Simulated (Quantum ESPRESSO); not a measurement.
# The valence band of ScAl3 as photoemission sees it, part 2 of 18

Aim: the valence spectrum of ScAl3 from He I to hard X-rays, and which orbitals make each feature.

Quantum ESPRESSO 7.5; DFT, PBE, plane waves, ultrasoft GBRV pseudopotentials, scalar-relativistic (the session's first sound run).

So far, pressure (GPa): step 2 (the base run: self-consistent run) 0.955.

## (3) The base run: levels for the DOS

The levels for the density of states are solved on the fixed potential, without another SCF cycle.

The input, nscf.in:

```
&control
  calculation = 'nscf'
  prefix = 'pes'
  outdir = './tmp'
  pseudo_dir = './pp'
  verbosity = 'high'
/
&system
  ibrav = 0
  nat = 4
  ntyp = 2
  ecutwfc = 40.0
  ecutrho = 200.0
  occupations = 'smearing'
  nbnd = 22
  smearing = 'fd'
  degauss = 0.00367
/
&electrons
  conv_thr = 2.4e-08
  mixing_beta = 0.5
  electron_maxstep = 120
  diago_full_acc = .true.
/
ATOMIC_SPECIES
Sc 44.9559 sc_pbe_v1.uspp.F.UPF
Al 26.9815 al_pbe_v1.uspp.F.UPF
CELL_PARAMETERS angstrom
 4.087806570 0.000000000 0.000000000
 0.000000000 4.087806570 0.000000000
 0.000000000 0.000000000 4.087806570
ATOMIC_POSITIONS crystal
Sc 0.000000000 0.000000000 0.000000000
Al 0.500000000 0.500000000 0.000000000
Al 0.000000000 0.500000000 0.500000000
Al 0.500000000 0.000000000 0.500000000
K_POINTS automatic
14 14 14 0 0 0
```

Run with:

```sh
$ OMP_NUM_THREADS=1 mpirun -n 4 pw.x -nk 4 -in nscf.in > nscf.out
```

The program printed:

```text
[banner, memory and clock lines left out]
Program PWSCF v.7.5 starts

          URL

     Atomic positions and unit cell read from directory:
     ./tmp/pes.save/

     Message from routine setup:
     using ibrav=0 with symmetry is DISCOURAGED, use correct ibrav instead

     G-vector sticks info

     bravais-lattice index     =            0
     lattice parameter (alat)  =       7.7248  a.u.
     unit-cell volume          =     460.9646 (a.u.)^3
     number of atoms/cell      =            4
     number of atomic types    =            2
     number of electrons       =        20.00
     number of Kohn-Sham states=           22
     kinetic-energy cutoff     =      40.0000  Ry
     charge density cutoff     =     200.0000  Ry
     Exchange-correlation= SLA  PW   PBE  PBE
                           (   1   4   3   4   0   0   0)

     celldm(1)=   7.724835  celldm(2)=   0.000000  celldm(3)=   0.000000
     celldm(4)=   0.000000  celldm(5)=   0.000000  celldm(6)=   0.000000

     crystal axes: (cart. coord. in units of alat)
               a(1) = (   1.000000   0.000000   0.000000 )
               a(2) = (   0.000000   1.000000   0.000000 )
               a(3) = (   0.000000   0.000000   1.000000 )

     reciprocal axes: (cart. coord. in units 2 pi/alat)
               b(1) = (  1.000000  0.000000  0.000000 )
               b(2) = (  0.000000  1.000000  0.000000 )
               b(3) = (  0.000000  0.000000  1.000000 )

     PseudoPot. # 1 for Sc read from file:
     ./pp/sc_pbe_v1.uspp.F.UPF
     Pseudo is Ultrasoft + core correction, Zval = 11.0
     Generated by new atomic code, or converted to UPF format
     Using radial grid of  849 points,  6 beta functions with:
                l(1) =   0
                l(2) =   0
                l(3) =   1
                l(4) =   1
                l(5) =   2
                l(6) =   2
     Q(r) pseudized with  6 coefficients,  rinner =    1.200   1.200   1.200
                                                       1.200   1.200

     PseudoPot. # 2 for Al read from file:
     ./pp/al_pbe_v1.uspp.F.UPF
     Pseudo is Ultrasoft + core correction, Zval =  3.0
     Generated by new atomic code, or converted to UPF format
     Using radial grid of  893 points,  3 beta functions with:
                l(1) =   0
                l(2) =   1
                l(3) =   2
     Q(r) pseudized with  8 coefficients,  rinner =    0.900   0.900   0.900
                                                       0.900   0.900

     atomic species   valence    mass     pseudopotential
     Sc               11.00    44.95590     Sc( 1.00)
     Al                3.00    26.98150     Al( 1.00)

     48 Sym. Ops., with inversion, found

                                    s                        frac. trans.

      isym =  1     identity

 cryst.   s( 1) = (     1          0          0      )
                  (     0          1          0      )
                  (     0          0          1      )

 cart.    s( 1) = (  1.0000000  0.0000000  0.0000000 )
                  (  0.0000000  1.0000000  0.0000000 )
                  (  0.0000000  0.0000000  1.0000000 )

      isym =  2     180 deg rotation - cart. axis [0,0,1]

 cryst.   s( 2) = (    -1          0          0      )
                  (     0         -1          0      )
                  (     0          0          1      )

 cart.    s( 2) = ( -1.0000000  0.0000000  0.0000000 )
                  (  0.0000000 -1.0000000  0.0000000 )
                  (  0.0000000  0.0000000  1.0000000 )

      isym =  3     180 deg rotation - cart. axis [0,1,0]

 cryst.   s( 3) = (    -1          0          0      )
                  (     0          1          0      )
                  (     0          0         -1      )

 cart.    s( 3) = ( -1.0000000  0.0000000  0.0000000 )
                  (  0.0000000  1.0000000  0.0000000 )
                  (  0.0000000  0.0000000 -1.0000000 )

      isym =  4     180 deg rotation - cart. axis [1,0,0]

 cryst.   s( 4) = (     1          0          0      )
                  (     0         -1          0      )
                  (     0          0         -1      )

 cart.    s( 4) = (  1.0000000  0.0000000  0.0000000 )
                  (  0.0000000 -1.0000000  0.0000000 )
                  (  0.0000000  0.0000000 -1.0000000 )

      isym =  5     180 deg rotation - cart. axis [1,1,0]

 cryst.   s( 5) = (     0          1          0      )
[...]
cart.    s( 5) = (  0.0000000  1.0000000  0.0000000 )
[...]
isym =  6     180 deg rotation - cart. axis [1,-1,0]

 cryst.   s( 6) = (     0         -1          0      )
[...]
cart.    s( 6) = (  0.0000000 -1.0000000  0.0000000 )
[...]
isym =  7      90 deg rotation - cart. axis [0,0,-1]

 cryst.   s( 7) = (     0         -1          0      )
[...]
cart.    s( 7) = (  0.0000000  1.0000000  0.0000000 )
[...]
isym =  8      90 deg rotation - cart. axis [0,0,1]

 cryst.   s( 8) = (     0          1          0      )
[...]
cart.    s( 8) = (  0.0000000 -1.0000000  0.0000000 )
[...]
isym =  9     180 deg rotation - cart. axis [1,0,1]

 cryst.   s( 9) = (     0          0          1      )
[...]
cart.    s( 9) = (  0.0000000  0.0000000  1.0000000 )
[...]
isym = 10     180 deg rotation - cart. axis [-1,0,1]

 cryst.   s(10) = (     0          0         -1      )
[...]
cart.    s(10) = (  0.0000000  0.0000000 -1.0000000 )
[...]
isym = 11      90 deg rotation - cart. axis [0,1,0]

 cryst.   s(11) = (     0          0         -1      )
[...]
cart.    s(11) = (  0.0000000  0.0000000  1.0000000 )
[...]
isym = 12      90 deg rotation - cart. axis [0,-1,0]

 cryst.   s(12) = (     0          0          1      )
[...]
cart.    s(12) = (  0.0000000  0.0000000 -1.0000000 )
[...]
isym = 13     180 deg rotation - cart. axis [0,1,1]

 cryst.   s(13) = (    -1          0          0      )
[...]
cart.    s(13) = ( -1.0000000  0.0000000  0.0000000 )
[...]
isym = 14     180 deg rotation - cart. axis [0,1,-1]

 cryst.   s(14) = (    -1          0          0      )
[...]
cart.    s(14) = ( -1.0000000  0.0000000  0.0000000 )
[...]
isym = 15      90 deg rotation - cart. axis [-1,0,0]

 cryst.   s(15) = (     1          0          0      )
[...]
14.5533  14.5533  15.3303  16.2304  16.2304  16.6191

     occupation numbers
     1.0000   1.0000   1.0000   1.0000   1.0000   1.0000   1.0000   1.0000
     1.0000   1.0000   0.0000   0.0000   0.0000   0.0000   0.0000   0.0000
     0.0000   0.0000   0.0000   0.0000   0.0000   0.0000

          k = 0.0000 0.0000 0.2143 (  1971 PWs)   bands (ev):

   -39.7771 -18.4906 -18.4770 -18.4770  -0.4272   4.4723   6.9169   7.4208
     7.4208   8.6594  10.3352  10.3352  10.6507  11.7792  11.9529  14.3593
    14.3593  14.6027  15.6573  15.8350  16.1851  16.1851

     occupation numbers
     1.0000   1.0000   1.0000   1.0000   1.0000   1.0000   1.0000   1.0000
     1.0000   1.0000   0.0000   0.0000   0.0000   0.0000   0.0000   0.0000
     0.0000   0.0000   0.0000   0.0000   0.0000   0.0000

          k = 0.0000 0.0000 0.2857 (  1964 PWs)   bands (ev):

[...]
13.9654  15.1333  15.3129  15.8689  16.5692  16.5692

     occupation numbers
[...]
0.0000   0.0000   0.0000   0.0000   0.0000   0.0000

          k = 0.0000 0.0000 0.3571 (  1972 PWs)   bands (ev):

[...]
13.5854  14.6535  15.9967  16.2995  16.7192  17.1472

     occupation numbers
[...]
0.0000   0.0000   0.0000   0.0000   0.0000   0.0000

          k = 0.0000 0.0000 0.4286 (  1968 PWs)   bands (ev):

[...]
13.3248  14.4289  16.0646  16.5781  17.3801  17.7667

     occupation numbers
[...]
0.0000   0.0000   0.0000   0.0000   0.0000   0.0000

          k = 0.0000 0.0000-0.5000 (  1984 PWs)   bands (ev):

[...]
13.2324  14.3720  16.0859  16.5277  18.0079  18.1222

     occupation numbers
[...]
0.0000   0.0000   0.0000   0.0000   0.0000   0.0000

          k = 0.0000 0.0714 0.0714 (  1961 PWs)   bands (ev):

[...]
occupation numbers
[...]
k = 0.0000 0.0714 0.1429 (  1971 PWs)   bands (ev):

[...]
occupation numbers
[...]
k = 0.0000 0.0714 0.2143 (  1967 PWs)   bands (ev):

[...]
occupation numbers
[...]
k = 0.0000 0.0714 0.2857 (  1966 PWs)   bands (ev):

[...]
occupation numbers
[...]
k = 0.0000 0.0714 0.3571 (  1970 PWs)   bands (ev):

[...]
occupation numbers
[...]
k = 0.0000 0.0714 0.4286 (  1967 PWs)   bands (ev):

[...]
occupation numbers
[...]
k = 0.0000 0.0714-0.5000 (  1968 PWs)   bands (ev):

[...]
occupation numbers
[...]
k = 0.0000 0.1429 0.1429 (  1961 PWs)   bands (ev):

[...]
occupation numbers
[...]
k = 0.0000 0.1429 0.2143 (  1968 PWs)   bands (ev):

[...]
k = 0.0000 0.1429 0.2857 (  1957 PWs)   bands (ev):

[...]
k = 0.0000 0.1429-0.5000 (  1976 PWs)   bands (ev):

[...]
k = 0.0000 0.2143-0.5000 (  1972 PWs)   bands (ev):

[...]
k = 0.0000 0.2857-0.5000 (  1968 PWs)   bands (ev):

[...]
k = 0.0000 0.3571-0.5000 (  1978 PWs)   bands (ev):

[...]
k = 0.0000 0.4286-0.5000 (  1974 PWs)   bands (ev):

[...]
k = 0.0000-0.5000-0.5000 (  1956 PWs)   bands (ev):

[...]
k = 0.0714 0.0714-0.5000 (  1970 PWs)   bands (ev):

[...]
k = 0.0714 0.1429-0.5000 (  1968 PWs)   bands (ev):

[...]
k = 0.0714 0.2143-0.5000 (  1972 PWs)   bands (ev):

[...]
k = 0.0714 0.2857-0.5000 (  1968 PWs)   bands (ev):

[...]
k = 0.0714 0.3571-0.5000 (  1978 PWs)   bands (ev):

[...]
k = 0.0714 0.4286-0.5000 (  1982 PWs)   bands (ev):

[...]
k = 0.0714-0.5000-0.5000 (  1976 PWs)   bands (ev):

[...]
k = 0.1429 0.1429-0.5000 (  1966 PWs)   bands (ev):

[...]
k = 0.1429 0.2143-0.5000 (  1972 PWs)   bands (ev):

[...]
k = 0.1429 0.2857-0.5000 (  1966 PWs)   bands (ev):

[...]
k = 0.1429-0.5000-0.5000 (  1996 PWs)   bands (ev):

[...]
k = 0.2143 0.3571-0.5000 (  1978 PWs)   bands (ev):

[...]
k = 0.2143 0.4286-0.5000 (  1984 PWs)   bands (ev):

[...]
k = 0.2143-0.5000-0.5000 (  1980 PWs)   bands (ev):

[...]
k = 0.2857 0.2857 0.4286 (  1969 PWs)   bands (ev):

[...]
k = 0.2857 0.2857-0.5000 (  1972 PWs)   bands (ev):

[...]
k = 0.2857 0.3571 0.3571 (  1964 PWs)   bands (ev):

[...]
k = 0.2857 0.3571 0.4286 (  1966 PWs)   bands (ev):

[...]
k = 0.2857 0.3571-0.5000 (  1972 PWs)   bands (ev):

[...]
k = 0.2857 0.4286 0.4286 (  1968 PWs)   bands (ev):

[...]
k = 0.2857 0.4286-0.5000 (  1972 PWs)   bands (ev):

[...]
k = 0.2857-0.5000-0.5000 (  1976 PWs)   bands (ev):

[...]
k = 0.3571 0.3571 0.3571 (  1962 PWs)   bands (ev):

[...]
k = 0.3571 0.3571 0.4286 (  1969 PWs)   bands (ev):

[...]
k = 0.3571 0.3571-0.5000 (  1948 PWs)   bands (ev):

[...]
occupation numbers
[...]
k = 0.3571 0.4286 0.4286 (  1957 PWs)   bands (ev):

[...]
occupation numbers
[...]
k = 0.3571 0.4286-0.5000 (  1946 PWs)   bands (ev):

[...]
occupation numbers
[...]
k = 0.3571-0.5000-0.5000 (  1944 PWs)   bands (ev):

[...]
occupation numbers
[...]
k = 0.4286 0.4286 0.4286 (  1944 PWs)   bands (ev):

[...]
13.2885  18.4975  18.4975  18.6665  19.9364  19.9364

     occupation numbers
[...]
0.0000   0.0000   0.0000   0.0000   0.0000   0.0000

          k = 0.4286 0.4286-0.5000 (  1946 PWs)   bands (ev):

[...]
13.2626  18.6800  18.9082  19.2202  19.6676  19.8372

     occupation numbers
[...]
0.0000   0.0000   0.0000   0.0000   0.0000   0.0000

          k = 0.4286-0.5000-0.5000 (  1944 PWs)   bands (ev):

   -39.7739 -18.5018 -18.5018 -18.5002   3.9794   4.3333   4.3333   5.2155
     6.1249   6.3571   6.3571  10.3593  11.8228  11.8466  13.2196  13.2463
    13.2463  19.2475  19.2475  19.4727  19.7819  20.0336

     occupation numbers
     1.0000   1.0000   1.0000   1.0000   1.0000   1.0000   1.0000   1.0000
     1.0000   1.0000   1.0000   0.0000   0.0000   0.0000   0.0000   0.0000
     0.0000   0.0000   0.0000   0.0000   0.0000   0.0000

          k =-0.5000-0.5000-0.5000 (  1904 PWs)   bands (ev):

   -39.7738 -18.5015 -18.5015 -18.5015   4.4072   4.4072   4.4072   4.7057
     6.2282   6.2282   6.2282  10.2028  11.8286  11.8286  13.2402  13.2402
    13.2402  19.9928  19.9928  19.9928  20.1912  20.1912

     occupation numbers
     1.0000   1.0000   1.0000   1.0000   1.0000   1.0000   1.0000   1.0000
     1.0000   1.0000   1.0000   0.0000   0.0000   0.0000   0.0000   0.0000
     0.0000   0.0000   0.0000   0.0000   0.0000   0.0000

     the Fermi energy is     9.2286 ev
     (compare with:     9.2256 eV, computed in scf)

     XML data file, pseudopotentials, collected wavefunctions

                                        0.00s GPU  (    1050 calls)
```

Wall time 12 s (4 MPI ranks of Arm Neoverse V1, shared host).

This step gave:

```
Fermi energy : 9.229 eV
```

(Continued in part 3 of 18.)

[Logs are printed without paths, hosts, clocks, repeated set-up lines and the standing remarks that a program may print on its own settings, such as how far it seeks lower states.]

[Hosts, paths, dates, database ids (printed as entryN), source tags and the programs' standing remarks are cut or masked in the printed files.]

[Maps of the electrostatic potential energy from the unnamed code leave out the sawtooth potential of an applied field or a dipole correction, so their vacuum need not be flat; work functions include it.]

[Peak lists hold at most the 14 tallest peaks of each spectrum; further lines can be left out.]
